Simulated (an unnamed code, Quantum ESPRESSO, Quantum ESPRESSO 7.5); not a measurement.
## Complex bands of CsBr, caesium chloride type, lattice constant set to 4.38 Å

Wanted: the complex band structure of CsBr, caesium chloride type, lattice constant set to 4.38 Å, as for a tunnel barrier.

Main program and level: Quantum ESPRESSO 7.5; plane-wave DFT, PBE, GBRV ultrasoft pseudopotentials (cross-check by the unnamed code with PAW datasets).

The structure was built from a prototype and need not be the compound's stable phase.

## (1) The structure

The structure is cubic, space group Pm-3m (No. 221). Conventional cell: a = 4.380 Å, b = 4.380 Å, c = 4.380 Å, α = 90.00°, β = 90.00°, γ = 90.00°. Nearest to Cs lie 8 Br at 3.79 Å. Nearest to Br lie 8 Cs at 3.79 Å. Farther neighbours and most contacts between anions are not listed.

## (2) SCF with pw.x

pwcond needs a cell whose third axis lies along the current and stands perpendicular to the other two.

File scf.in:

```
&control
  prefix = 'scf'
  outdir = './out'
  pseudo_dir = './pseudo'
  calculation = 'scf'
  tprnfor = .true.
/
&system
  ibrav = 0
  nat = 2
  ntyp = 2
  ecutwfc = 40
  ecutrho = 200
  occupations = 'fixed'
  nbnd = 12
/
&electrons
  conv_thr = 1e-09
  mixing_beta = 0.6
  electron_maxstep = 120
/
ATOMIC_SPECIES
  Cs  132.9055  cs_pbe_v1.uspp.F.UPF
  Br  79.9040  br_pbe_v1.4.uspp.F.UPF
CELL_PARAMETERS angstrom
  4.38000000000000 0.00000000000000 0.00000000000000
  0.00000000000000 4.38000000000000 0.00000000000000
  0.00000000000000 0.00000000000000 4.38000000000000
ATOMIC_POSITIONS crystal
  Cs  0.000000000000 0.000000000000 0.000000000000
  Br  0.500000000000 0.500000000000 0.500000000000
K_POINTS automatic
  6 6 6 0 0 0
```

Launch:

```bash
$ OMP_NUM_THREADS=1 mpirun -n 2 pw.x -nk 2 -in scf.in > scf.out
```

Output:

```text
Program PWSCF v.7.5 starts
[citation notice left out]

     Parallel version (MPI & OpenMP), running on       2 processor cores
     Number of MPI processes:                 2
     Threads/MPI process:                     1

     MPI processes distributed on     1 nodes
[...]
Current dimensions of program PWSCF are:
     Max number of different atomic species (ntypx) = 10
     Max number of k-points (npk) =  40000
     Max angular momentum in pseudopotentials (lmaxx) =  4
     Message from routine setup:
     using ibrav=0 with symmetry is DISCOURAGED, use correct ibrav instead

     K-points division:     npool     =       2
     Subspace diagonalization in iterative solution of the eigenvalue problem:
     a serial algorithm will be used

     G-vector sticks info
     --------------------
     sticks:   dense  smooth     PW     G-vecs:    dense   smooth      PW
     Sum        1093     877    261                27201    19381    3239

     Using Slab Decomposition

     bravais-lattice index     =            0
     lattice parameter (alat)  =       8.2770  a.u.
     unit-cell volume          =     567.0468 (a.u.)^3
     number of atoms/cell      =            2
     number of atomic types    =            2
     number of electrons       =        16.00
     number of Kohn-Sham states=           12
     kinetic-energy cutoff     =      40.0000  Ry
     charge density cutoff     =     200.0000  Ry
     scf convergence threshold =      1.0E-09
     mixing beta               =       0.6000
     number of iterations used =            8  plain     mixing
     Exchange-correlation=  SLA  PW   PBX  PBC
                           (   1   4   3   4   0   0   0)

     celldm(1)=   8.277000  celldm(2)=   0.000000  celldm(3)=   0.000000
     celldm(4)=   0.000000  celldm(5)=   0.000000  celldm(6)=   0.000000

     crystal axes: (cart. coord. in units of alat)
               a(1) = (   1.000000   0.000000   0.000000 )
               a(2) = (   0.000000   1.000000   0.000000 )
               a(3) = (   0.000000   0.000000   1.000000 )

     reciprocal axes: (cart. coord. in units 2 pi/alat)
               b(1) = (  1.000000  0.000000  0.000000 )
               b(2) = (  0.000000  1.000000  0.000000 )
               b(3) = (  0.000000  0.000000  1.000000 )

     PseudoPot. # 1 for Cs read from file:
     ./pseudo/cs_pbe_v1.uspp.F.UPF
     Pseudo is Ultrasoft + core correction, Zval =  9.0
     Generated by new atomic code, or converted to UPF format
     Using radial grid of  905 points,  6 beta functions with:
                l(1) =   0
                l(2) =   0
                l(3) =   1
                l(4) =   1
                l(5) =   2
                l(6) =   2
     Q(r) pseudized with  6 coefficients,  rinner =    1.500   1.500   1.500
                                                       1.500   1.500

     PseudoPot. # 2 for Br read from file:
     ./pseudo/br_pbe_v1.4.uspp.F.UPF
     Pseudo is Ultrasoft + core correction, Zval =  7.0
     Generated by new atomic code, or converted to UPF format
     Using radial grid of  879 points,  6 beta functions with:
                l(1) =   0
                l(2) =   0
                l(3) =   1
                l(4) =   1
                l(5) =   2
                l(6) =   2
     Q(r) pseudized with  8 coefficients,  rinner =    1.100   1.100   1.100
                                                       1.100   1.100

     atomic species   valence    mass     pseudopotential
     Cs                9.00   132.90550     Cs( 1.00)
     Br                7.00    79.90400     Br( 1.00)

     48 Sym. Ops., with inversion, found

   Cartesian axes

     site n.     atom                  positions (alat units)
         1        Cs     tau(   1) = (   0.0000000   0.0000000   0.0000000  )
         2        Br     tau(   2) = (   0.5000000   0.5000000   0.5000000  )

     number of k points=    20
                       cart. coord. in units 2pi/alat
        k(    1) = (   0.0000000   0.0000000   0.0000000), wk =   0.0092593
        k(    2) = (   0.0000000   0.0000000   0.1666667), wk =   0.0555556
        k(    3) = (   0.0000000   0.0000000   0.3333333), wk =   0.0555556
        k(    4) = (   0.0000000   0.0000000  -0.5000000), wk =   0.0277778
        k(    5) = (   0.0000000   0.1666667   0.1666667), wk =   0.1111111
        k(    6) = (   0.0000000   0.1666667   0.3333333), wk =   0.2222222
        k(    7) = (   0.0000000   0.1666667  -0.5000000), wk =   0.1111111
        k(    8) = (   0.0000000   0.3333333   0.3333333), wk =   0.1111111
        k(    9) = (   0.0000000   0.3333333  -0.5000000), wk =   0.1111111
        k(   10) = (   0.0000000  -0.5000000  -0.5000000), wk =   0.0277778
[...]
k(   20) = (  -0.5000000  -0.5000000  -0.5000000), wk =   0.0092593

     Dense  grid:    27201 G-vectors     FFT dimensions: (  40,  40,  40)

     Smooth grid:    19381 G-vectors     FFT dimensions: (  36,  36,  36)

     Estimated max dynamical RAM per process >      63.97 MB

     Estimated total dynamical RAM >     121.31 MB

     Check: negative core charge=   -0.000001

     Initial potential from superposition of free atoms

     starting charge      15.9606, renormalised to      16.0000
     Starting wfcs are   17 randomized atomic wfcs

     total cpu time spent up to now is        1.7 secs

     per-process dynamical memory:    26.7 Mb

     Self-consistent Calculation

     iteration #  1     ecut=    40.00 Ry     beta= 0.60
     Davidson diagonalization with overlap
     ethr =  1.00E-02,  avg # of iterations =  3.3

     Threshold (ethr) on eigenvalues was too large:
     Diagonalizing with lowered threshold

     Davidson diagonalization with overlap
     ethr =  3.60E-04,  avg # of iterations =  2.5

     total cpu time spent up to now is        3.8 secs

     total energy              =    -110.15570994 Ry
     estimated scf accuracy    <       0.05572365 Ry

     iteration #  2     ecut=    40.00 Ry     beta= 0.60
[...]
total energy              =    -110.17139518 Ry
     estimated scf accuracy    <       0.00673577 Ry

     iteration #  3     ecut=    40.00 Ry     beta= 0.60
[...]
total energy              =    -110.17260022 Ry
     estimated scf accuracy    <       0.00043119 Ry

     iteration #  4     ecut=    40.00 Ry     beta= 0.60
[...]
total energy              =    -110.17264714 Ry
     estimated scf accuracy    <       0.00000910 Ry

     iteration #  5     ecut=    40.00 Ry     beta= 0.60
[...]
total energy              =    -110.17265199 Ry
     estimated scf accuracy    <       0.00000037 Ry

     iteration #  6     ecut=    40.00 Ry     beta= 0.60
[...]
total energy              =    -110.17265247 Ry
     estimated scf accuracy    <          2.3E-09 Ry

     iteration #  7     ecut=    40.00 Ry     beta= 0.60
[...]
End of self-consistent calculation

          k = 0.0000 0.0000 0.0000 (  2469 PWs)   bands (ev):

   -17.2786  -9.7018  -3.8969  -3.8969  -3.8969   2.5745   2.5745   2.5745
     6.8720   7.5721   7.5721  11.5206

          k = 0.0000 0.0000 0.1667 (  2449 PWs)   bands (ev):

   -17.2686  -9.7025  -3.9885  -3.8767  -3.8767   2.2115   2.5365   2.5365
     7.4792   7.7367   8.1146  11.3633

          k = 0.0000 0.0000 0.3333 (  2420 PWs)   bands (ev):

   -17.2484  -9.7048  -4.1575  -3.8353  -3.8353   1.6376   2.4579   2.4579
     8.1719   8.7543   9.3358  11.2226

          k = 0.0000 0.0000-0.5000 (  2416 PWs)   bands (ev):

   -17.2383  -9.7066  -4.2357  -3.8143  -3.8143   1.3960   2.4173   2.4173
     8.5054   9.5887  10.0039  11.2370

          k = 0.0000 0.1667 0.1667 (  2432 PWs)   bands (ev):

   -17.2589  -9.6974  -4.0251  -3.9401  -3.8581   2.0965   2.3983   2.5188
     7.8728   8.0580   8.4608  11.0786

          k = 0.0000 0.1667 0.3333 (  2414 PWs)   bands (ev):

   -17.2394  -9.6879  -4.1876  -3.9645  -3.8203   1.7347   2.3252   2.4801
     8.3705   8.7189   9.5328  10.9218

[...]
highest occupied, lowest unoccupied level (ev):     2.5927    6.8720

!    total energy              =    -110.17265247 Ry
     estimated scf accuracy    <          2.2E-10 Ry

     The total energy is the sum of the following terms:
     one-electron contribution =      -6.41715434 Ry
     hartree contribution      =       9.47650600 Ry
     xc contribution           =     -56.46112331 Ry
     ewald contribution        =     -56.77088082 Ry

     convergence has been achieved in   7 iterations

     Forces acting on atoms (cartesian axes, Ry/au):

     atom    1 type  1   force =     0.00000000    0.00000000    0.00000000
     atom    2 type  2   force =     0.00000000    0.00000000    0.00000000

     Total force =     0.000000     Total SCF correction =     0.000000

[...]
=------------------------------------------------------------------------------=
   JOB DONE.
=------------------------------------------------------------------------------=
```

Run time: 13 s. Hardware: 2 MPI ranks of Arm Neoverse N1, shared host; peak memory 0.17 GiB; 23 s of CPU time.

Read from the output:

```
free energy                          : -1498.9753 eV
valence top, on the run's zero       : 2.593 eV
conduction bottom, on the run's zero : 6.872 eV
gap by band count                    : 4.279 eV
```

The run needed 7 iterations to bring the estimated error under 1e-09 Ry.

(Continued in part 2 of 4.)

[Logs are printed without paths, hosts, clocks, repeated set-up lines and the standing remarks that a program may print on its own settings, such as how far it seeks lower states.]

[Hosts, paths, dates, database ids (printed as entryN), source tags and the programs' standing remarks are cut or masked in the printed files.]

[Maps of the electrostatic potential energy from the unnamed code leave out the sawtooth potential of an applied field or a dipole correction, so their vacuum need not be flat; planar profiles and work functions include it.]
